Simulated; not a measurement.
# Simulated STM of Nb(331), part 2 of 3

Aim: Tersoff-Hamann images and vacuum spectra of Nb(331).

Plane-wave DFT, PBEsol, built-in PAW (the session's first sound run).

So far, work function, upper face (eV): step 2 (relaxation) 4.20.

**3. Images and spectra**

This step: plane-wave DFT, PBEsol, built-in PAW; Tersoff-Hamann images.

In the Tersoff-Hamann model the current follows the density of the states between the Fermi level and the bias, at the tip's place. That density is a faint tail, so the mesh is dense, empty bands are added and converged tightly, and narrow windows give the spectrum.

input.yaml

```yaml
crystal:
  lattice:
    - [4.66690476, 0.0, 0.0]
    - [-2.33345238, 10.1712831, 0.0]
    - [0.0, 0.0, 25.7063271004]
  atoms:
    - { symbol: Nb, position: [0.263157895, 0.52631579, 0.3306578947] }
    - { symbol: Nb, position: [0.684210525, 0.36842105, 0.3453832952] }
    - { symbol: Nb, position: [0.10526316, 0.21052632, 0.3601086956] }
    - { symbol: Nb, position: [0.52631579, 0.05263158, 0.3748340961] }
    - { symbol: Nb, position: [0.94736842, 0.89473684, 0.3895594966] }
    - { symbol: Nb, position: [0.368421055, 0.73684211, 0.404284897] }
    - { symbol: Nb, position: [0.789473685, 0.57894737, 0.4190102975] }
    - { symbol: Nb, position: [0.210526315, 0.42105263, 0.4337356979] }
    - { symbol: Nb, position: [0.6321955347, 0.2644066375, 0.4439368904] }
    - { symbol: Nb, position: [0.0523918482, 0.1047487746, 0.4576936116] }
    - { symbol: Nb, position: [0.4728095796, 0.9454598348, 0.4722353077] }
    - { symbol: Nb, position: [0.8954123886, 0.790490162, 0.4889332249] }
    - { symbol: Nb, position: [0.3170981908, 0.6339957565, 0.5045313637] }
    - { symbol: Nb, position: [0.7389426464, 0.4776116017, 0.5193904856] }
    - { symbol: Nb, position: [0.1589311448, 0.3176619443, 0.5327468202] }
    - { symbol: Nb, position: [0.5797010495, 0.1593943375, 0.5446967049] }
    - { symbol: Nb, position: [0.0010887117, 0.0022728655, 0.5576712347] }
    - { symbol: Nb, position: [0.422269848, 0.8443263059, 0.5788495003] }
    - { symbol: Nb, position: [0.8432559382, 0.6858777789, 0.5905261127] }
    - { symbol: Nb, position: [0.2659319306, 0.5310733168, 0.6033883809] }
    - { symbol: Nb, position: [0.6870461079, 0.3741659985, 0.6143633246] }
    - { symbol: Nb, position: [0.1050464482, 0.2097706169, 0.6280938222] }
    - { symbol: Nb, position: [0.5314345657, 0.0630657963, 0.6420270394] }
    - { symbol: Nb, position: [0.9544314824, 0.9090603937, 0.6502611837] }
kpoints:
  mp_grid: { grid: [14, 6, 1] }
hamiltonian:
  xc: pbesol
scf:
  occupations: { method: fermi_dirac, width: 0.05 }
  convergence: { dr2_threshold: 1.0e-09 }
  n_extra_bands: 44
efield:
  axis: 3
  dipole_correction: true
  ramp_position: 0.97
  ramp_width: 0.06
output:
  band_densities:
    - { e_range: [-0.3, 0] }
    - { e_range: [-1.0, 0] }
    - { e_range: [-2.0, 0] }
    - { e_range: [0, 0.3] }
    - { e_range: [0, 1.0] }
    - { e_range: [0, 2.0] }
    - { e_range: [-2.0, -1.8] }
    - { e_range: [-1.8, -1.6] }
    - { e_range: [-1.6, -1.4] }
    - { e_range: [-1.4, -1.2] }
    - { e_range: [-1.2, -1.0] }
    - { e_range: [-1.0, -0.8] }
    - { e_range: [-0.8, -0.6] }
    - { e_range: [-0.6, -0.4] }
    - { e_range: [-0.4, -0.2] }
    - { e_range: [-0.2, 0.0] }
    - { e_range: [0.0, 0.2] }
    - { e_range: [0.2, 0.4] }
    - { e_range: [0.4, 0.6] }
    - { e_range: [0.6, 0.8] }
    - { e_range: [0.8, 1.0] }
    - { e_range: [1.0, 1.2] }
    - { e_range: [1.2, 1.4] }
    - { e_range: [1.4, 1.6] }
    - { e_range: [1.6, 1.8] }
    - { e_range: [1.8, 2.0] }
  band_residual_tolerance: 0.0001
  dos: { projected: true, e_range: [-5, 4] }
  write_potential: true
  write_density: true
  volumetric_format: npy
```

Started as:

```bash
$ dft run input.yaml --threads 8 --pin off --max-ram 12288MiB --backend cpu --events-out ev --progress --plain --runs-dir out
```

Numbers of over 12 decimals in the logs are rounded to 6 here.

The log of the run:

```text
[...]
Crystal: 24 atoms, lattice volume = 1220.238 Å³
Basis set: ecut = 420 eV, 23811 PW (Γ)
Bands: 200, of which v1, the nominal top of the filled ones, is band 156 counted from 1 (155 counted from 0)
Symmetry: 1 space group operations
[...]
k-points: 44 of 84 (time reversal used)
[...]
SCF iter   1: F=—  HF=-107875.891915 eV  |F-HF|=—  |Δ(HF+E_count)|=         —  Δρ=8.70e-3  dr2=1.26e1  ethr=1.77e-3  p=-0.046 e·Å  D=-6.84e-3 V/Å  ΔV_dip=0.18 eV  dr2_dipole=5.45e-5  V_vac-E_F(+/−)=4.63/4.45 eV  ⟨swp⟩=9.8  Hψ=41065  notcnv=0  defer=620
[...]
SCF iter  11: F=-107875.455015 eV  HF=-107875.455015 eV  |F-HF|=2.91e-11  |Δ(HF+E_count)|=   1.38e-9  Δρ=1.21e-7  dr2=3.90e-10  ethr=1.00e-12  p=-0.045 e·Å  D=-6.66e-3 V/Å  ΔV_dip=0.17 eV  dr2_dipole=2.21e-12  V_vac-E_F(+/−)=4.21/4.04 eV  ⟨swp⟩=29.2  Hψ=39939  notcnv=0
SCF 1 converged in 11 iterations: F = -107875.455015 eV  dr2 = 3.90e-10
[...]
NSCF: frozen V_eff on 9 k-points
efield: sawtooth ramp at fractional position 0.9700 (kept from the solve that this one continues, or follows in the run), width 0.0600; the density the first Hamiltonian is built on has a dipole p = -0.045 e·Å; the dipole correction subtracts the counter field D = -6.66e-3 V/Å, which shifts the + side's vacuum level by +0.17 eV against the − side's; the planar-averaged density in the ramp window peaks in size at 4.7e-7 e/Å³
WARN: The input density's exchange-correlation potential varies sharply where the density is thin. Do not read a vacuum level from v_tot or v_xc, or from such a field of the output density. On a cell that repeats whose density bears no net charge and no dipole along the vacuum's axis use v_es (v_loc + v_h of the components); under efield.dipole_correction with no amplitude use v_es + v_field, which holds any external [...]
SCF converged after 11 iterations
the last check of whether an eigenvalue changes by more than its tolerance under the output density was not made (no_room)
Free energy (F): -107875.455015 eV
[...]
Internal energy: -107875.198474 eV  (E = F + TS)
E sigma→0 (E₀):  -107875.326744 eV
Entropy (-TS):   -0.256541 eV (-10.689 meV/atom)
Fermi energy:    3.715981 eV
Dipole field:    D = -0.006661 V/Å  (p = -0.044915 e·Å, saw-weighted, corrected)
Work function:   Φ+ = 4.2082 eV   Φ− = 4.0369 eV
[...]
--- Band table (eV; the first three rows and the last of 44) ---
  k-point 0: bands = [... 152 lower, 3.4345, 3.4564, 3.5730, 3.6462, 3.7088, 3.8475, 3.8599, 3.9036, ... 40 higher]
  k-point 1: bands = [... 152 lower, 3.4034, 3.4347, 3.5949, 3.6528, 3.7479, 3.7946, 3.8500, 3.9037, ... 40 higher]
  k-point 2: bands = [... 152 lower, 3.3987, 3.4867, 3.6202, 3.6819, 3.7464, 3.7951, 3.8765, 3.8926, ... 40 higher]
  k-point 43: bands = [... 152 lower, 3.4685, 3.5352, 3.5930, 3.6455, 3.6883, 3.7771, 3.8105, 3.8688, ... 40 higher]
--- Band densities, each state counted as filled ---
  window                                       electrons  max residual (eV)  cut levels
  e_range: [-0.3, 0]                           10.333333             3.3e-6           0
  e_range: [-1, 0]                             35.785714             3.3e-6           0
  e_range: [-2, 0]                             71.666667             3.3e-6           0
  e_range: [0, 0.3]                             8.738095             1.8e-5           0
  e_range: [0, 1]                              23.452381             4.5e-5           0
  e_range: [0, 2]                              46.714286             4.4e-5           0
  e_range: [-2, -1.8]                           4.333333             2.1e-6           0
  e_range: [-1.8, -1.6]                         7.238095             2.0e-6           0
  e_range: [-1.6, -1.4]                         9.357143             2.1e-6           0
  e_range: [-1.4, -1.2]                         7.976190             2.0e-6           0
  e_range: [-1.2, -1]                           6.976190             2.1e-6           0
  e_range: [-1, -0.8]                           6.809524             2.1e-6           0
  e_range: [-0.8, -0.6]                         6.452381             2.1e-6           0
  e_range: [-0.6, -0.4]                         7.523810             2.1e-6           0
  e_range: [-0.4, -0.2]                         8.119048             2.1e-6           0
  e_range: [-0.2, 0]                            6.880952             3.3e-6           0
  e_range: [0, 0.2]                             6.023810             1.5e-5           0
  e_range: [0.2, 0.4]                           4.976190             2.1e-5           0
  e_range: [0.4, 0.6]                           3.809524             4.0e-5           0
  e_range: [0.6, 0.8]                           3.976190             4.4e-5           0
  e_range: [0.8, 1]                             4.666667             4.5e-5           0
  e_range: [1, 1.2]                             3.976190             4.1e-5           0
  e_range: [1.2, 1.4]                           4.428571             3.4e-5           0
  e_range: [1.4, 1.6]                           4.666667             3.3e-5           0
  e_range: [1.6, 1.8]                           4.714286             3.5e-5           0
  e_range: [1.8, 2]                             5.476190             3.5e-5           0
```

The job ended after 8.3 min (8 threads of Arm Neoverse V2, shared host; peak memory 11 GiB).

Numbers from this step:

| Item | Value |
| --- | --- |
| energy at zero smearing | -107875.3267 eV |
| work function, upper face | 4.208 eV |
| work function, lower face | 4.037 eV |
| dipole along the normal | -0.04492 e·Å |
| decay constant at -0.3 V | 1.077 Å⁻¹ |
| decay constant at -1 V | 1.112 Å⁻¹ |
| decay constant at -2 V | 1.139 Å⁻¹ |
| decay constant at +0.3 V | 1.073 Å⁻¹ |
| decay constant at +1 V | 0.9933 Å⁻¹ |
| decay constant at +2 V | 0.9442 Å⁻¹ |
| step between the vacuum levels | 0.1712 eV |

Tip height over the top atom over a1 and a2. Constant current at the density 7.214e-04 e/Å^3, sample bias +1 V.

Values in Å, 22 rows by 16 columns, each cell a mean:
```
3.41 3.42 3.42 3.43 3.43 3.43 3.43 3.43 3.43 3.43 3.43 3.43 3.43 3.42 3.42 3.41
3.38 3.37 3.37 3.37 3.37 3.36 3.36 3.36 3.36 3.36 3.36 3.37 3.37 3.37 3.38 3.38
3.29 3.28 3.27 3.25 3.24 3.23 3.22 3.22 3.22 3.23 3.24 3.26 3.27 3.28 3.29 3.29
3.14 3.12 3.10 3.07 3.04 3.02 3.01 3.01 3.02 3.04 3.07 3.09 3.12 3.14 3.15 3.15
2.94 2.90 2.86 2.82 2.78 2.75 2.74 2.74 2.77 2.81 2.85 2.89 2.93 2.95 2.96 2.95
2.69 2.64 2.59 2.53 2.48 2.45 2.44 2.46 2.50 2.55 2.61 2.66 2.70 2.72 2.73 2.72
2.45 2.40 2.35 2.29 2.24 2.22 2.22 2.24 2.29 2.35 2.40 2.45 2.48 2.50 2.50 2.48
2.28 2.24 2.19 2.15 2.12 2.10 2.11 2.14 2.18 2.23 2.27 2.30 2.32 2.33 2.33 2.31
2.20 2.17 2.14 2.11 2.10 2.09 2.10 2.13 2.16 2.18 2.21 2.22 2.23 2.23 2.23 2.22
2.20 2.18 2.17 2.15 2.14 2.14 2.16 2.17 2.19 2.20 2.21 2.21 2.21 2.21 2.21 2.21
2.25 2.25 2.24 2.23 2.23 2.23 2.24 2.25 2.25 2.25 2.24 2.24 2.24 2.24 2.24 2.25
2.34 2.34 2.34 2.34 2.34 2.34 2.34 2.34 2.33 2.32 2.31 2.30 2.30 2.31 2.32 2.33
2.44 2.45 2.45 2.45 2.45 2.45 2.45 2.44 2.42 2.41 2.39 2.38 2.39 2.40 2.42 2.43
2.56 2.56 2.56 2.56 2.56 2.56 2.56 2.55 2.53 2.51 2.50 2.49 2.50 2.52 2.53 2.55
2.68 2.68 2.68 2.68 2.68 2.68 2.68 2.67 2.65 2.64 2.63 2.63 2.63 2.65 2.66 2.67
2.81 2.81 2.80 2.81 2.81 2.81 2.81 2.80 2.79 2.77 2.77 2.77 2.78 2.79 2.80 2.81
2.94 2.94 2.93 2.94 2.94 2.94 2.94 2.93 2.93 2.92 2.92 2.92 2.93 2.93 2.94 2.94
3.07 3.06 3.06 3.07 3.07 3.08 3.08 3.08 3.07 3.07 3.07 3.07 3.08 3.08 3.08 3.07
3.19 3.18 3.18 3.19 3.20 3.21 3.21 3.21 3.21 3.21 3.21 3.21 3.21 3.21 3.20 3.19
3.28 3.28 3.29 3.30 3.31 3.32 3.33 3.33 3.33 3.33 3.33 3.33 3.32 3.31 3.30 3.29
3.36 3.36 3.37 3.38 3.39 3.40 3.41 3.42 3.42 3.42 3.41 3.41 3.40 3.39 3.38 3.36
3.40 3.41 3.42 3.43 3.44 3.45 3.45 3.45 3.45 3.45 3.45 3.44 3.44 3.43 3.42 3.41
```
Columns: a1 from 0 to 0.938; rows upwards: a2 from 0 to 0.958.

Tip height over the top atom over a1 and a2. Constant current at the density 1.005e-04 e/Å^3, sample bias +2 V.

Values in Å, 22 rows by 16 columns, each cell a mean:
```
4.92 4.92 4.91 4.89 4.88 4.86 4.85 4.84 4.84 4.84 4.85 4.87 4.89 4.90 4.91 4.92
4.91 4.90 4.89 4.87 4.85 4.83 4.81 4.81 4.81 4.82 4.84 4.86 4.88 4.90 4.91 4.91
4.86 4.85 4.83 4.81 4.78 4.76 4.74 4.74 4.75 4.76 4.79 4.81 4.84 4.85 4.87 4.87
4.78 4.76 4.73 4.70 4.67 4.65 4.63 4.63 4.65 4.67 4.70 4.73 4.75 4.77 4.78 4.79
4.64 4.62 4.59 4.55 4.52 4.49 4.48 4.49 4.51 4.54 4.58 4.61 4.64 4.65 4.66 4.66
4.47 4.44 4.40 4.36 4.33 4.30 4.30 4.31 4.34 4.38 4.42 4.45 4.48 4.50 4.50 4.49
4.27 4.23 4.19 4.15 4.11 4.09 4.10 4.12 4.15 4.19 4.24 4.27 4.30 4.31 4.31 4.30
4.06 4.02 3.98 3.95 3.92 3.91 3.92 3.94 3.98 4.02 4.05 4.08 4.10 4.11 4.10 4.09
3.89 3.86 3.84 3.81 3.80 3.80 3.81 3.82 3.85 3.88 3.90 3.92 3.93 3.93 3.93 3.91
3.80 3.79 3.77 3.76 3.76 3.76 3.77 3.78 3.79 3.81 3.82 3.83 3.83 3.83 3.83 3.82
3.80 3.79 3.78 3.78 3.78 3.78 3.78 3.79 3.80 3.80 3.81 3.81 3.82 3.81 3.81 3.80
3.84 3.84 3.84 3.83 3.83 3.83 3.84 3.84 3.85 3.85 3.86 3.86 3.86 3.86 3.85 3.85
3.92 3.91 3.91 3.91 3.91 3.91 3.91 3.92 3.92 3.92 3.93 3.93 3.93 3.92 3.92 3.92
4.00 4.00 4.00 4.00 4.00 4.00 4.00 4.01 4.01 4.01 4.01 4.01 4.01 4.01 4.01 4.00
4.11 4.11 4.11 4.11 4.11 4.11 4.11 4.11 4.11 4.11 4.11 4.11 4.11 4.11 4.11 4.11
4.23 4.23 4.23 4.23 4.23 4.23 4.23 4.23 4.23 4.22 4.22 4.22 4.22 4.23 4.23 4.23
4.36 4.36 4.36 4.36 4.36 4.36 4.36 4.35 4.35 4.35 4.35 4.35 4.35 4.35 4.36 4.36
4.49 4.49 4.49 4.49 4.49 4.49 4.48 4.48 4.48 4.48 4.48 4.48 4.48 4.48 4.49 4.49
4.62 4.62 4.62 4.61 4.61 4.61 4.61 4.60 4.60 4.60 4.60 4.60 4.60 4.61 4.61 4.61
4.73 4.73 4.73 4.73 4.72 4.72 4.71 4.70 4.70 4.70 4.70 4.71 4.71 4.72 4.72 4.73
4.82 4.82 4.82 4.81 4.80 4.80 4.79 4.78 4.78 4.78 4.78 4.79 4.80 4.81 4.82 4.82
4.89 4.89 4.88 4.87 4.86 4.85 4.83 4.83 4.82 4.83 4.83 4.84 4.86 4.87 4.88 4.89
```
Columns: a1 from 0 to 0.938; rows upwards: a2 from 0 to 0.958.

Tip height over the top atom over a1 and a2. Constant current at the density 1.567e-05 e/Å^3, sample bias -1 V.

Values in Å, 22 rows by 16 columns, each cell a mean:
```
4.78 4.77 4.77 4.76 4.76 4.75 4.75 4.74 4.74 4.74 4.75 4.75 4.76 4.77 4.77 4.78
4.73 4.73 4.72 4.71 4.70 4.69 4.69 4.68 4.69 4.69 4.70 4.70 4.71 4.72 4.73 4.73
4.66 4.65 4.64 4.63 4.61 4.60 4.60 4.60 4.60 4.61 4.62 4.63 4.64 4.65 4.66 4.66
4.55 4.54 4.53 4.51 4.50 4.48 4.48 4.48 4.48 4.50 4.51 4.53 4.54 4.55 4.56 4.56
4.42 4.41 4.39 4.37 4.35 4.34 4.33 4.34 4.35 4.36 4.38 4.40 4.42 4.43 4.43 4.43
4.27 4.26 4.23 4.21 4.19 4.18 4.18 4.19 4.20 4.22 4.24 4.26 4.28 4.29 4.29 4.29
4.13 4.11 4.09 4.07 4.05 4.04 4.04 4.05 4.07 4.09 4.11 4.13 4.15 4.15 4.15 4.15
4.02 4.00 3.98 3.96 3.95 3.95 3.95 3.96 3.98 4.00 4.01 4.03 4.04 4.05 4.04 4.03
3.96 3.95 3.93 3.92 3.92 3.92 3.92 3.93 3.94 3.95 3.97 3.98 3.98 3.99 3.98 3.97
3.96 3.96 3.95 3.95 3.94 3.94 3.95 3.95 3.96 3.97 3.97 3.98 3.98 3.98 3.98 3.97
4.01 4.01 4.01 4.01 4.01 4.01 4.01 4.01 4.02 4.02 4.02 4.02 4.02 4.02 4.02 4.02
4.10 4.10 4.10 4.10 4.10 4.10 4.10 4.10 4.10 4.10 4.10 4.10 4.10 4.10 4.10 4.10
4.19 4.20 4.20 4.20 4.20 4.20 4.19 4.19 4.19 4.19 4.19 4.19 4.19 4.19 4.19 4.19
4.29 4.29 4.29 4.29 4.29 4.29 4.29 4.29 4.29 4.29 4.29 4.29 4.29 4.29 4.29 4.29
4.38 4.38 4.38 4.38 4.38 4.38 4.38 4.38 4.38 4.39 4.39 4.39 4.38 4.38 4.38 4.38
4.48 4.48 4.48 4.48 4.48 4.48 4.48 4.48 4.48 4.48 4.48 4.48 4.48 4.48 4.48 4.48
4.57 4.57 4.57 4.57 4.57 4.57 4.56 4.56 4.56 4.56 4.56 4.56 4.56 4.56 4.56 4.57
4.65 4.65 4.65 4.65 4.64 4.64 4.64 4.64 4.64 4.63 4.63 4.64 4.64 4.64 4.64 4.64
4.71 4.71 4.71 4.71 4.71 4.70 4.70 4.70 4.70 4.70 4.70 4.70 4.70 4.70 4.71 4.71
4.76 4.76 4.76 4.76 4.75 4.75 4.75 4.74 4.74 4.74 4.74 4.74 4.75 4.75 4.75 4.76
4.79 4.79 4.79 4.78 4.78 4.78 4.77 4.77 4.77 4.77 4.77 4.77 4.78 4.78 4.78 4.79
4.80 4.79 4.79 4.79 4.78 4.78 4.77 4.77 4.77 4.77 4.77 4.78 4.78 4.79 4.79 4.79
```
Columns: a1 from 0 to 0.938; rows upwards: a2 from 0 to 0.958.

Tip height over the top atom over a1 and a2. Constant current at the density 1.814e-05 e/Å^3, sample bias -2 V.

Values in Å, 22 rows by 16 columns, each cell a mean:
```
4.77 4.77 4.76 4.76 4.75 4.74 4.74 4.74 4.74 4.74 4.74 4.75 4.76 4.76 4.77 4.77
4.72 4.72 4.71 4.70 4.69 4.69 4.68 4.68 4.68 4.68 4.69 4.70 4.71 4.71 4.72 4.72
4.64 4.64 4.63 4.62 4.61 4.60 4.59 4.59 4.59 4.60 4.61 4.62 4.63 4.64 4.64 4.65
4.54 4.53 4.52 4.50 4.49 4.48 4.48 4.48 4.48 4.49 4.50 4.52 4.53 4.54 4.54 4.55
4.41 4.40 4.39 4.37 4.36 4.35 4.34 4.34 4.35 4.37 4.38 4.40 4.41 4.42 4.42 4.42
4.28 4.26 4.24 4.23 4.21 4.20 4.20 4.21 4.22 4.23 4.25 4.27 4.28 4.29 4.29 4.29
4.15 4.13 4.11 4.09 4.08 4.07 4.08 4.08 4.09 4.11 4.13 4.15 4.16 4.16 4.16 4.16
4.04 4.03 4.01 4.00 3.99 3.99 3.99 4.00 4.01 4.02 4.04 4.05 4.06 4.07 4.06 4.06
3.99 3.98 3.97 3.96 3.95 3.95 3.95 3.96 3.97 3.98 3.99 4.00 4.01 4.01 4.01 4.00
3.99 3.98 3.97 3.97 3.97 3.97 3.97 3.97 3.98 3.99 3.99 4.00 4.00 4.00 4.00 3.99
4.03 4.02 4.02 4.02 4.02 4.02 4.02 4.02 4.03 4.03 4.03 4.03 4.03 4.03 4.03 4.03
4.10 4.10 4.10 4.10 4.10 4.10 4.10 4.10 4.10 4.10 4.10 4.10 4.10 4.10 4.10 4.10
4.19 4.19 4.19 4.19 4.19 4.19 4.19 4.19 4.19 4.19 4.19 4.19 4.19 4.19 4.19 4.19
4.28 4.28 4.28 4.28 4.28 4.28 4.28 4.29 4.29 4.29 4.29 4.29 4.29 4.29 4.29 4.28
4.38 4.38 4.38 4.38 4.38 4.38 4.38 4.38 4.38 4.38 4.38 4.38 4.38 4.38 4.38 4.38
4.47 4.47 4.47 4.47 4.47 4.47 4.47 4.48 4.48 4.48 4.48 4.48 4.48 4.48 4.47 4.47
4.56 4.57 4.57 4.57 4.56 4.56 4.56 4.56 4.56 4.56 4.56 4.56 4.56 4.56 4.56 4.56
4.65 4.65 4.65 4.65 4.64 4.64 4.64 4.64 4.63 4.63 4.63 4.63 4.64 4.64 4.64 4.64
4.71 4.71 4.71 4.71 4.71 4.70 4.70 4.70 4.69 4.69 4.69 4.70 4.70 4.70 4.71 4.71
4.76 4.76 4.76 4.76 4.75 4.75 4.75 4.74 4.74 4.74 4.74 4.74 4.75 4.75 4.76 4.76
4.79 4.79 4.79 4.78 4.78 4.77 4.77 4.76 4.76 4.76 4.77 4.77 4.77 4.78 4.78 4.79
4.79 4.79 4.79 4.79 4.78 4.77 4.77 4.77 4.77 4.77 4.77 4.77 4.78 4.78 4.79 4.79
```
Columns: a1 from 0 to 0.938; rows upwards: a2 from 0 to 0.958.

Density over a1 and a2. Constant height 4.5 Å over the top atom, sample bias -0.3 V.

Ten even steps from '_' (0.18 × 1e-5 e/Å³) to '@' (1.35 × 1e-5 e/Å³):
```
@@@@@@@@@@%%%%%%%%%%%%@@@@@@@@@@
@@%%%%%%%%%%########%%%%%%%%@@@@
########**************##########
**++++++++++++++++++++++++******
====------------------==========
::::::::::::::::::::::::::::::::
................................
________________________________
________________________________
________________________________
________________________________
________________________________
________________________________
________________________________
................................
::::::::::::::::::::::::::::::::
::::::::::::::::::::::::::::::::
--------------------------------
==++++==========================
**********++++++++++++++++++****
############**************######
%%%%%%%%%%%%############%%%%%%%%
@@@@@@@@@@%%%%%%%%%%%%%%%%@@@@@@
@@@@@@@@@@@@@@%%%%%%@@@@@@@@@@@@
```
Columns: a1 from 0 to 0.938; rows upwards: a2 from 0 to 0.958.

Table of local density of states 4 A over the top atom by energy, zero at the Fermi level; values in e/(Å³ eV):

```tsv
energy (eV)	mean over the cell	over Nb (atom 24)
-1.90	3.5e-6	9.3e-6
-1.70	3.5e-6	5.0e-6
-1.50	8.4e-6	1.3e-5
-1.30	1.1e-5	1.4e-5
-1.10	1.8e-5	2.1e-5
-0.90	3.2e-5	4.3e-5
-0.70	2.7e-5	3.4e-5
-0.50	5.3e-5	7.9e-5
-0.30	8.1e-5	1.6e-4
-0.10	4.8e-5	8.1e-5
0.10	4.8e-5	8.7e-5
0.30	7.0e-5	1.3e-4
0.50	8.6e-5	1.2e-4
0.70	1.5e-4	2.8e-4
0.90	1.6e-4	3.2e-4
1.10	1.4e-4	3.5e-4
1.30	1.7e-4	4.7e-4
1.50	1.6e-4	4.4e-4
1.70	1.2e-4	3.2e-4
1.90	1.9e-4	5.5e-4
```

States from -2 to 0 eV. The planar mean of the window's density by height over the top atom:

```tsv
height over the top atom (Å)	planar mean of the window's density (e/Å³)
1.50	0.0135
1.75	0.00821
2.00	0.00489
2.25	0.00286
2.50	0.00166
2.75	9.5e-4
3.00	5.5e-4
3.25	3.1e-4
3.50	1.8e-4
3.75	1.0e-4
4.00	5.7e-5
4.25	3.2e-5
4.50	1.8e-5
4.75	1.0e-5
5.00	5.7e-6
5.25	3.2e-6
5.50	1.8e-6
5.75	1.0e-6
6.00	5.7e-7
6.25	3.2e-7
6.50	1.8e-7
6.75	1.0e-7
7.00	5.6e-8
```

(Continued in part 3 of 3.)

[Logs are printed without paths, hosts, clocks, repeated set-up lines and the standing remarks that a program may print on its own settings, such as how far it seeks lower states.]

[Hosts, paths, dates, database ids (printed as entryN), source tags and the programs' standing remarks are cut or masked in the printed files.]
